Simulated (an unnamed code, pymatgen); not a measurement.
# Indexing a powder pattern

The list is the powder pattern of one crystalline phase, taken with Cu Kβ1 X-rays, λ = 1.39222 Å. It contains Cd, Rb and N.

Simulated with pymatgen: kinematic powder X-ray diffraction, neutral independent atoms without anomalous dispersion, Lorentz-polarisation factor of an unpolarised beam without monochromator; isotropic B of 0.98 Å² (Cd), 0.93 Å² (Rb) and 1.64 Å² (N). In this Laue class inequivalent planes fall at the same angle; a line is named by one strong member, which may differ between radiations. Listed are lines of intensity 1 or more between 5° and 45°.

```tsv
2θ (°)	I
7.068	18.7
14.164	1.7
24.624	1.2
27.278	100.0
28.550	2.7
29.712	1.7
31.145	3.8
34.365	50.5
35.905	12.7
39.897	8.5
43.137	32.9
43.415	2.4
43.770	1.2
```

**Task.** Index the lines, give the cell and say what the absences tell of the space group.

The lines index on hexagonal axes, where 1/d² = 4(h² + hk + k²)/(3a²) + l²/c². Least squares over the listed lines gives 4/(3a²) = 0.092962 and 1/c² = 0.000871 Å⁻².

| 2θ (°) | 1/d² obs | hkl | 1/d² calc |
| --- | --- | --- | --- |
| 7.068 | 0.00784 | 003 | 0.00784 |
| 14.164 | 0.03137 | 006 | 0.03137 |
| 24.624 | 0.09383 | 101 | 0.09383 |
| 27.278 | 0.11475 | 015 | 0.11475 |
| 28.550 | 0.12547 | 0 0 12 | 0.12547 |
| 29.712 | 0.13566 | 107 | 0.13566 |
| 31.145 | 0.14873 | 018 | 0.14873 |
| 34.365 | 0.18010 | 1 0 10 | 0.18010 |
| 35.905 | 0.19606 | 0 0 15 | 0.19605 |
| 39.897 | 0.24021 | 1 0 13 | 0.24022 |
| 43.137 | 0.27889 | 110 | 0.27889 |
| 43.415 | 0.28232 | 0 0 18 | 0.28232 |
| 43.770 | 0.28673 | 113 | 0.28673 |

Cell: a = 3.7872 Å, c = 33.8768 Å; volume 420.8 Å³.

All indices obey -h+k+l=3n, so the lattice is rhombohedrally centred (R). The space group sets no further condition on zones or rows. Absences alone leave R3, R-3, R32, R3m and R-3m; intensities must choose among them.

The lines alone don't give the cell's content. In the model, 3 formula units of RbCd4N3 fill the cell, 17.5 Å³ a site, density 6.83 g/cm³.

The structure behind the pattern is RbCd₄N₃ in R-3m (no. 166):

```
site  atom    x    y       z
  6c    Cd    0    0  0.6971
  6c    Cd    0    0  0.9093
  3b    Rb  2/3  1/3     5/6
  3a     N    0    0       0
  6c     N    0    0  0.7653
```

A made-up structure: cell and coordinates come from a PBEsol relaxation of a made-up starting structure.

Run times and hardware (RbCd4N3), all on 4 threads of Arm Neoverse V2, shared host:

| program | run | level | atoms | k-mesh | cutoff | wall time |
| --- | --- | --- | --- | --- | --- | --- |
| pymatgen | X-ray powder pattern | – | – | – | – | 1.2 s |
| unnamed code | cell relaxation | PBEsol | 8 | 7×7×7 | 420 eV | 50 s |

[Logs are printed without paths, hosts, clocks, repeated set-up lines and the standing remarks that a program may print on its own settings, such as how far it seeks lower states.]

[A formula made up here can match a known compound.]
